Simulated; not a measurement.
# ScI3 monolayer in a perpendicular field, part 2 of 4

Aim: how the ScI3 monolayer screens a field along its normal, and what the field does to its bands. A positive field points along +c.

Plane-wave DFT, PBE-D3(BJ), built-in PAW (the session's first sound run).

So far, gap on the k-mesh (eV): step 2 (relaxation) 2.04.

### Step 3. Single point, field 0, start network

A sawtooth potential applies the field, turning back in the middle of the vacuum. With the dipole correction the typed value is the field outside the slab. The induced dipole is small, so the SCF threshold is tight.

The cell differs from the one that the last finished run ended in (c 37.978 → 21.355 Å).

input.yaml

```yaml
crystal:
  lattice:
    - [7.1458364703, 0.0, 0.0]
    - [-3.5729182351, 6.1884759146, 0.0]
    - [0.0, 0.0, 21.3548346259]
  atoms:
    - { symbol: I, position: [0.6548998778, 0.0, 0.4214502317] }
    - { symbol: I, position: [0.0, 0.6548998778, 0.4214502317] }
    - { symbol: I, position: [0.3451001222, 0.3451001222, 0.4214502317] }
    - { symbol: Sc, position: [0.3333333333, 0.6666666667, 0.5] }
    - { symbol: Sc, position: [0.6666666667, 0.3333333333, 0.5] }
    - { symbol: I, position: [0.3451001222, 0.0, 0.5785497683] }
    - { symbol: I, position: [0.0, 0.3451001222, 0.5785497683] }
    - { symbol: I, position: [0.6548998778, 0.6548998778, 0.5785497683] }
kpoints:
  mp_grid: { grid: [6, 6, 1] }
  band_path:
    path: [[0, 0, 0], [0.5, 0, 0], [0.33333333, 0.33333333, 0], [0, 0, 0]]
    npoints: 16
hamiltonian:
  xc: pbe
  dispersion: d3bj
scf:
  occupations: { method: fermi_dirac, width: 0.02585 }
  convergence: { dr2_threshold: 1.0e-10 }
efield:
  axis: 3
  dipole_correction: true
  ramp_position: 0.97
  ramp_width: 0.06
  amplitude: 0
output:
  dos: { projected: true, e_range: [-6, 5] }
  bader: true
  write_potential: true
  write_density: true
  volumetric_format: npy
  elf: true
```

Command:

```bash
> dft run input.yaml --threads 8 --pin off --max-ram 12288MiB --backend cpu --events-out ev --progress --plain --runs-dir out
```

Numbers of over 12 decimals in the logs are rounded to 6 here.

Output:

```text
[...]
Crystal: 8 atoms, lattice volume = 944.350 Å³
Basis set: ecut = 420 eV, 18389 PW (Γ)
Bands: 75, of which v1, the nominal top of the filled ones, is band 62 counted from 1 (61 counted from 0)
Symmetry: 6 space group operations
k-points: 7 of 36 (time reversal used)
[...]
SCF iter   1: F=—  HF=-49361.011550 eV  |F-HF|=—  |Δ(HF+E_count)|=         —  Δρ=5.36e-4  dr2=4.91e-3  ethr=1.77e-3  p=-0.000 e·Å  D=-2.26e-14 V/Å  ΔV_dip=0.00 eV  dr2_dipole=7.15e-9  V_vac-E_F(+/−)=5.12/5.12 eV  ⟨swp⟩=9.7  Hψ=2566  notcnv=0  defer=1
efield: sawtooth ramp at fractional position 0.9700 (set: `efield.ramp_position`, or a place that a band, a saddle search or an elastic batch's reference lends), width 0.0600; the density the first Hamiltonian is built on has a dipole p = -0.000 e·Å; the dipole correction subtracts the counter field D = -2.26e-14 V/Å, which shifts the + side's vacuum level by +0.00 eV against the − side's; the planar-averaged density in the ramp window peaks in size at 1.1e-5 e/Å³
[...]
SCF iter   2: F=—  HF=-49361.018566 eV  |F-HF|=—  |Δ(HF+E_count)|=   7.02e-3  Δρ=3.72e-4  dr2=2.88e-3  ethr=3.96e-6  p=0.000 e·Å  D=1.20e-5 V/Å  ΔV_dip=-0.00 eV  dr2_dipole=1.27e-8  V_vac-E_F(+/−)=5.13/5.13 eV  ⟨swp⟩=3.0  Hψ=949  notcnv=0  defer=39
[...]
SCF iter  10: F=-49361.019943 eV  HF=-49361.019943 eV  |F-HF|=1.75e-10  |Δ(HF+E_count)|=   9.32e-9  Δρ=7.79e-8  dr2=4.84e-11  ethr=1.00e-12  p=-0.000 e·Å  D=-6.05e-8 V/Å  ΔV_dip=0.00 eV  dr2_dipole=3.04e-13  V_vac-E_F(+/−)=5.12/5.12 eV  ⟨swp⟩=14.0  Hψ=2136  notcnv=0
SCF 1 converged in 10 iterations: F = -49361.019943 eV  dr2 = 4.84e-11
[...]
NSCF: frozen V_eff on 49 k-points
efield: sawtooth ramp at fractional position 0.9700 (kept from the solve that this one continues, or follows in the run), width 0.0600; the density the first Hamiltonian is built on has a dipole p = -0.000 e·Å; the dipole correction subtracts the counter field D = -6.05e-8 V/Å, which shifts the + side's vacuum level by +0.00 eV against the − side's; the planar-averaged density in the ramp window peaks in size at 7.8e-6 e/Å³
WARN: The output density's exchange-correlation potential varies sharply where the density is thin. Do not read a vacuum level from v_tot or v_xc, or from such a field of the output density. On a cell that repeats whose density bears no net charge and no dipole along the vacuum's axis use v_es (v_loc + v_h of the components); under efield.dipole_correction with no amplitude use v_es + v_field, which holds any externa [...]
SCF converged after 10 iterations
Free energy (F): -49361.019943 eV
[...]
Internal energy: -49361.019943 eV  (E = F + TS)
E sigma→0 (E₀):  -49361.019943 eV
Fermi energy:    -1.495561 eV
Dipole field:    D = 0.000000 V/Å  (p = 0.000001 e·Å, saw-weighted, corrected)
Work function:   Φ+ = 5.1196 eV   Φ− = 5.1196 eV
Levels:          The Fermi level and band energies are counted from a zero that moves with the ramp; work functions are not
[...]
--- Band table (eV; the first three rows and the last of 7) ---
  k-point 0: bands = [... 58 lower, -2.9330, -2.9330, -2.5024, -2.5024, -0.1830, -0.1830, -0.1525, -0.1074, ... 9 higher]
  k-point 1: bands = [... 58 lower, -2.9948, -2.9561, -2.8579, -2.5940, -0.2601, -0.1721, -0.1414, 0.0302, ... 9 higher]
  k-point 2: bands = [... 58 lower, -3.3137, -3.0455, -2.9710, -2.7271, -0.3550, -0.3213, -0.0789, 0.0681, ... 9 higher]
  k-point 6: bands = [... 58 lower, -3.1762, -3.1762, -2.9049, -2.9049, -0.4164, -0.4164, -0.2676, 0.0601, ... 9 higher]
--- Bader charges: 8 sites ---
  site symbol  charge [e]  shift [e]
     0      I     -0.5703     0.0000
     1      I     -0.5703     0.0000
     2      I     -0.5703     0.0000
     3     Sc      1.7109     0.0000
     4     Sc      1.7109     0.0000
     5      I     -0.5703     0.0000
     6      I     -0.5703     0.0000
     7      I     -0.5703     0.0000
  estimated error of the sums over rays = 5.0e-4 e
```

The job ended after 29 s (8 threads of Arm Neoverse V2, shared host; peak memory 4.3 GiB).

This step gave:

```
dipole along the normal            : 1.47e-6 e·Å
gap along the path                 : 2.043 eV
smallest direct gap along the path : 2.260 eV
ionisation energy, upper face      : 6.126 eV
electron affinity, upper face      : 4.084 eV
gap, the smaller of path and mesh  : 2.043 eV
```

Running mean over a fixed 2.5 Å (it still follows the layers) of the planar mean; the ramp of the sawtooth is left out. Electron's electrostatic potential energy less the Fermi level against z:

z (Å), electron's electrostatic potential energy less the Fermi level (eV) and a bar from the least value:
```
      3.0       5.12 ##############################
      3.5       5.12 ##############################
      4.0       5.12 ##############################
      4.5       5.12 ##############################
      5.0       5.12 ##############################
      5.5       5.11 ##############################
      6.0       5.08 ##############################
      6.5       4.94 #############################
      7.0       4.33 ###########################
      7.5       3.10 ######################
      8.0       1.83 #################
      8.5       0.37 ###########
      9.0      -0.88 ######
      9.5      -1.97 ##
     10.0      -2.29 #
     10.5      -2.43 
     11.0      -2.38 
     11.5      -2.26 #
     12.0      -1.71 ###
     12.5      -0.53 ########
     13.0       0.79 #############
     13.5       2.21 ##################
     14.0       3.47 #######################
     14.5       4.59 ############################
     15.0       5.00 ##############################
     15.5       5.09 ##############################
     16.0       5.11 ##############################
     16.5       5.12 ##############################
     17.0       5.12 ##############################
     17.5       5.12 ##############################
     18.0       5.12 ##############################
```

The density of states has structure finer than the step of the table below, so its rows give means over 0.25 eV, whole bins alone (the curve runs from -6 to 3.02 eV). Peaks (eV: height): -2.640: 35.6, -2.580: 38.7, -1.480: 37.8, 1.110: 39.3, 1.550: 68.4, 2.710: 60.8, 2.770: 54.4.

Table of density of states by energy, zero at the Fermi level of the run, which the smearing sets inside the gap; means over each step:

```csv
energy (eV),density of states (states/eV a cell)
-4.50,0
-4.25,8.00
-4.00,8.59
-3.75,6.03
-3.50,14.7
-3.25,8.67
-3.00,8.39
-2.75,13.1
-2.50,13.8
-2.25,15.8
-2.00,10.6
-1.75,12.5
-1.50,16.7
-1.25,7.76
-1.00,1.05
-0.75,0
-0.50,0
-0.25,0
0.00,0
0.25,0
0.50,0
0.75,0
1.00,5.80
1.25,14.3
1.50,13.6
1.75,13.6
2.00,0
2.25,0
2.50,13.5
2.75,18.3
```

Projected DOS per atom over height of the atomic layer and energy from the Fermi level. Layers: I3 Sc2 I3 from below.

Ten even steps from '_' (0.0 states/eV) to '@' (6.7 states/eV), each cell a mean:
```
__**__
__--__
__..__
__@@__
__##__
______
______
______
______
______
::__::
::__::
--__--
--..--
......
::__::
::__::
..__..
______
______
______
______
```
Columns: height of the atomic layer (Å) from 9 to 12.4; rows upwards: energy from the Fermi level (eV) from -5.96 to 2.95.

Electronic bands along the path, in eV, zero at the Fermi level of the run, which the smearing sets inside the gap:

```
  point  band 59  band 60  band 61  band 62  band 63  band 64  band 65  band 66
      Γ    -1.44    -1.44    -1.01    -1.01     1.31     1.31     1.34     1.39
halfway    -1.75    -1.50    -1.48    -1.18     1.19     1.26     1.39     1.60
      M    -1.82    -1.61    -1.51    -1.22     1.04     1.12     1.44     1.52
halfway    -1.72    -1.67    -1.45    -1.30     1.06     1.09     1.33     1.54
      K    -1.68    -1.68    -1.41    -1.41     1.08     1.08     1.23     1.56
halfway    -1.61    -1.54    -1.49    -1.25     1.20     1.21     1.36     1.58
      Γ    -1.44    -1.44    -1.01    -1.01     1.31     1.31     1.34     1.39
```

Electrostatic potential energy in the ca plane at fractional y = 0.333, with atoms of I and Sc within 0.2 Å of it. With pseudopotentials it is smooth inside the atoms' cores, unlike the true potential.

Ten even steps from '0' (-22 eV) to '9' (4 eV), each cell a mean:
```
99999999999999999999999998308960589999999999
99999999999999999999999888511212799999999999
99999999999999999999988777753246899999999999
99999999999999999999886423567788999999999999
99999999999999999999873000157899999999999999
99999999999999999999861000037899999999999999
99999999999999999999850000037899999999999999
99999999999999999999862000057899999999999999
99999999999999999988776322478999999999999999
99999999999999999863356767789999999999999999
99999999999999998511104788899999999999999999
99999999999999997228931689999999999999999999
99999999999999997139950689999999999999999999
99999999999999998315612799999999999999999999
99999999999999998621126899999999999999999999
99999999999999999876678999987678999999999999
99999999999999999999899999741125899999999999
99999999999999999999999998503521699999999999
99999999999999999999999998319971589999999999
```
Columns run along c (16.0 Å, from fractional 0.09 to 0.84 of the cell; values clipped at the 3rd and 97th percentile), rows up along a (7.1 Å). Atoms in or near the plane, at fractional coordinates: I at (0.42, 0.35), Sc at (0.50, 0.67), I at (0.58, 0.00).

ELF in the ca plane at fractional y = 0.333, with atoms of I and Sc within 0.2 Å of it. It is the smooth field of the valence electrons, not physical close to the nuclei.

Ten even steps from '0' (0.00) to '9' (0.80), each cell a mean:
```
00000000000000000000000048863247997420000000
00000000000000000000000027976578996410000000
00000000000000000000110003798889974200000000
00000000000000000001110133368887631000000000
00000000000000000001102788513432100000000000
00000000000000000000005846820000000000000000
00000000000000000000005835820000000000000000
00000000000000000123313888510100000000000000
00000000000000124678873343101100000000000000
00000000000001358998898410011100000000000000
00000000000012589986678841000000000000000000
00000000000013689863357861000000000000000000
00000000000013689853347862000000000000000000
00000000000012589874468851000000000000000000
00000000000001469987789731145543210000000000
00000000000000146888898412688888742100000000
00000000000000012456653115888789975210000000
00000000000000000001110037875468996410000000
00000000000000000000000048862437997420000000
```
Columns run along c (16.0 Å, from fractional 0.09 to 0.84 of the cell), rows up along a (7.1 Å). Atoms in or near the plane, at fractional coordinates: I at (0.42, 0.35), Sc at (0.50, 0.67), I at (0.58, 0.00).

Valence density in the ca plane at fractional y = 0.333, with atoms of I and Sc within 0.2 Å of it. It is the smooth field of the valence electrons, not physical close to the nuclei.

Values in e/Å³, 10 rows by 16 columns, each cell a mean:
```
 0  0  0  0  0  0  0  0  0  0  7  2  0  0  0  0
 0  0  0  0  0  0  0  0  0  0  1  0  0  0  0  0
 0  0  0  0  0  0  0  0  2  2  0  0  0  0  0  0
 0  0  0  0  0  0  0  0  3  3  0  0  0  0  0  0
 0  0  0  0  0  0  0  0  1  0  0  0  0  0  0  0
 0  0  0  0  0  0  1  3  0  0  0  0  0  0  0  0
 0  0  0  0  0  0  3 11  1  0  0  0  0  0  0  0
 0  0  0  0  0  0  1  2  0  0  0  0  0  0  0  0
 0  0  0  0  0  0  0  0  0  0  1  0  0  0  0  0
 0  0  0  0  0  0  0  0  0  0  9  2  0  0  0  0
```
Columns run along c (16.0 Å, from fractional 0.09 to 0.84 of the cell), rows up along a (7.1 Å). Atoms in or near the plane, at fractional coordinates: I at (0.42, 0.35), Sc at (0.50, 0.67), I at (0.58, 0.00).

The gap is 2.04 eV, with the valence edge 6.13 eV and the conduction edge 4.08 eV under the upper vacuum level. Spin-orbit coupling, left out in this run, matters for the bands of elements this heavy.

### Step 4. Atoms held, field 0.1 V/Å

input.yaml, as its differences from that of step 3:

```diff
@@ -28,8 +28,6 @@
   dipole_correction: true
-  ramp_position: 0.97
-  ramp_width: 0.06
-  amplitude: 0
+  ramp_position: 0.9574
+  ramp_width: 0.0852
+  amplitude: 0.1
 output:
-  dos: { projected: true, e_range: [-6, 5] }
-  bader: true
   write_potential: true
@@ -37,2 +35 @@
   volumetric_format: npy
-  elf: true
```

Output:

```text
[...]
Crystal: 8 atoms, lattice volume = 944.350 Å³
Basis set: ecut = 420 eV, 18389 PW (Γ)
Bands: 75, of which v1, the nominal top of the filled ones, is band 62 counted from 1 (61 counted from 0)
Symmetry: 6 space group operations
k-points: 7 of 36 (time reversal used)
[...]
k-point 0: bands = [... 58 lower, -2.9338, -2.9338, -2.5024, -2.5024, -0.1834, -0.1834, -0.1529, -0.1078, ... 9 higher]
  k-point 1: bands = [... 58 lower, -2.9957, -2.9574, -2.8570, -2.5939, -0.2604, -0.1726, -0.1417, 0.0298, ... 9 higher]
  k-point 2: bands = [... 58 lower, -3.3137, -3.0459, -2.9711, -2.7270, -0.3554, -0.3217, -0.0792, 0.0677, ... 9 higher]
  k-point 6: bands = [... 58 lower, -3.1776, -3.1776, -2.9042, -2.9042, -0.4168, -0.4168, -0.2680, 0.0598, ... 9 higher]
[key lines of the parts left out:]
SCF converged after 12 iterations
Free energy (F): -49361.026502 eV
Fermi energy:    -1.495739 eV
Dipole field:    D = 0.025136 V/Å  (p = 0.131182 e·Å, saw-weighted, corrected)
```

It took 24 s on 8 threads; peak memory 4.2 GiB.

The dipole is 0.131 e·Å, and the gap 2.042 eV.

### Step 5. Single point, field -0.1 V/Å

input.yaml, as its differences from that of step 4:

```diff
@@ -30,3 +30,3 @@
   ramp_width: 0.0852
-  amplitude: 0.1
+  amplitude: -0.1
 output:
```

Output:

```text
[...]
Crystal: 8 atoms, lattice volume = 944.350 Å³
Basis set: ecut = 420 eV, 18389 PW (Γ)
Bands: 75, of which v1, the nominal top of the filled ones, is band 62 counted from 1 (61 counted from 0)
Symmetry: 6 space group operations
k-points: 7 of 36 (time reversal used)
[...]
k-point 0: bands = [... 58 lower, -2.9338, -2.9338, -2.5024, -2.5024, -0.1834, -0.1834, -0.1529, -0.1078, ... 9 higher]
  k-point 1: bands = [... 58 lower, -2.9957, -2.9574, -2.8570, -2.5939, -0.2604, -0.1726, -0.1417, 0.0298, ... 9 higher]
  k-point 2: bands = [... 58 lower, -3.3137, -3.0459, -2.9711, -2.7270, -0.3554, -0.3217, -0.0792, 0.0677, ... 9 higher]
  k-point 6: bands = [... 58 lower, -3.1776, -3.1776, -2.9042, -2.9042, -0.4168, -0.4168, -0.2680, 0.0598, ... 9 higher]
[key lines of the parts left out:]
SCF converged after 12 iterations
Free energy (F): -49361.026502 eV
Fermi energy:    -1.495739 eV
Dipole field:    D = -0.025136 V/Å  (p = -0.131182 e·Å, saw-weighted, corrected)
```

Wall time 24 s (8 threads); peak memory 4.2 GiB; 3.1 min of CPU time.

The dipole is -0.131 e·Å, and the gap 2.042 eV.

### Step 6. Atoms held, field 0.2 V/Å

input.yaml, as its differences from that of step 5:

```diff
@@ -30,3 +30,3 @@
   ramp_width: 0.0852
-  amplitude: -0.1
+  amplitude: 0.2
 output:
```

Output:

```text
[...]
Crystal: 8 atoms, lattice volume = 944.350 Å³
Basis set: ecut = 420 eV, 18389 PW (Γ)
Bands: 75, of which v1, the nominal top of the filled ones, is band 62 counted from 1 (61 counted from 0)
Symmetry: 6 space group operations
k-points: 7 of 36 (time reversal used)
[...]
k-point 0: bands = [... 58 lower, -2.9359, -2.9359, -2.5023, -2.5023, -0.1845, -0.1845, -0.1542, -0.1088, ... 9 higher]
  k-point 1: bands = [... 58 lower, -2.9985, -2.9614, -2.8544, -2.5937, -0.2615, -0.1739, -0.1427, 0.0287, ... 9 higher]
  k-point 2: bands = [... 58 lower, -3.3137, -3.0471, -2.9715, -2.7265, -0.3565, -0.3228, -0.0804, 0.0665, ... 9 higher]
  k-point 6: bands = [... 58 lower, -3.1818, -3.1818, -2.9023, -2.9023, -0.4179, -0.4179, -0.2692, 0.0587, ... 9 higher]
[key lines of the parts left out:]
SCF converged after 12 iterations
Free energy (F): -49361.046181 eV
Fermi energy:    -1.496285 eV
Dipole field:    D = 0.050280 V/Å  (p = 0.262402 e·Å, saw-weighted, corrected)
```

Wall time 24 s (8 threads); peak memory 4.2 GiB.

The dipole is 0.262 e·Å, and the gap 2.041 eV.

### Step 7. Single point, field -0.2 V/Å

input.yaml, as its differences from that of step 6:

```diff
@@ -30,3 +30,3 @@
   ramp_width: 0.0852
-  amplitude: 0.2
+  amplitude: -0.2
 output:
```

Output:

```text
[...]
Crystal: 8 atoms, lattice volume = 944.350 Å³
Basis set: ecut = 420 eV, 18389 PW (Γ)
Bands: 75, of which v1, the nominal top of the filled ones, is band 62 counted from 1 (61 counted from 0)
Symmetry: 6 space group operations
k-points: 7 of 36 (time reversal used)
[...]
k-point 0: bands = [... 58 lower, -2.9359, -2.9359, -2.5023, -2.5023, -0.1845, -0.1845, -0.1542, -0.1088, ... 9 higher]
  k-point 1: bands = [... 58 lower, -2.9985, -2.9614, -2.8544, -2.5937, -0.2615, -0.1739, -0.1427, 0.0287, ... 9 higher]
  k-point 2: bands = [... 58 lower, -3.3137, -3.0471, -2.9715, -2.7265, -0.3565, -0.3228, -0.0804, 0.0665, ... 9 higher]
  k-point 6: bands = [... 58 lower, -3.1818, -3.1818, -2.9023, -2.9023, -0.4179, -0.4179, -0.2692, 0.0587, ... 9 higher]
[key lines of the parts left out:]
SCF converged after 12 iterations
Free energy (F): -49361.046181 eV
Fermi energy:    -1.496285 eV
Dipole field:    D = -0.050280 V/Å  (p = -0.262403 e·Å, saw-weighted, corrected)
```

Run time: 24 s. Hardware: 8 threads; peak memory 4.2 GiB.

The dipole is -0.262 e·Å, and the gap 2.041 eV.

### Step 8. Atoms held, field 0.35 V/Å

input.yaml, as its differences from that of step 7:

```diff
@@ -28,6 +28,8 @@
   dipole_correction: true
-  ramp_position: 0.9574
-  ramp_width: 0.0852
-  amplitude: -0.2
+  ramp_position: 0.93
+  ramp_width: 0.1401
+  amplitude: 0.35
 output:
+  dos: { projected: true, e_range: [-6, 5] }
+  bader: true
   write_potential: true
@@ -35 +37,2 @@
   volumetric_format: npy
+  elf: true
```

Output:

```text
[...]
Crystal: 8 atoms, lattice volume = 944.350 Å³
Basis set: ecut = 420 eV, 18389 PW (Γ)
Bands: 75, of which v1, the nominal top of the filled ones, is band 62 counted from 1 (61 counted from 0)
Symmetry: 6 space group operations
k-points: 7 of 36 (time reversal used)
[...]
--- Bader charges: 8 sites ---
  site symbol  charge [e]  shift [e]
     0      I     -0.5880     0.0000
     1      I     -0.5880     0.0000
     2      I     -0.5880     0.0000
     3     Sc      1.7105     0.0000
     4     Sc      1.7106     0.0000
     5      I     -0.5524     0.0000
     6      I     -0.5524     0.0000
     7      I     -0.5524     0.0000
  estimated error of the sums over rays = 5.4e-4 e
[key lines of the parts left out:]
SCF converged after 12 iterations
Free energy (F): -49361.100312 eV
Fermi energy:    -1.498110 eV
Dipole field:    D = 0.088024 V/Å  (p = 0.459382 e·Å, saw-weighted, corrected)
```

Wall time 31 s (8 threads); peak memory 4.3 GiB.

The dipole is 0.459 e·Å, and the gap 2.037 eV.

[end of part 2 of 4]

[Logs are printed without paths, hosts, clocks, repeated set-up lines and the standing remarks that a program may print on its own settings, such as how far it seeks lower states.]

[Hosts, paths, dates, database ids (printed as entryN), source tags and the programs' standing remarks are cut or masked in the printed files.]

[Maps of the electrostatic potential energy from the program leave out the sawtooth potential of an applied field or a dipole correction, so their vacuum need not be flat; planar profiles and work functions include it.]

[The density of states shown here was stored with 400 of the rows of the run's finer table, so its peaks can read low, often by over a quarter, or be missed, and its means over a window can be off by a tenth or more.]
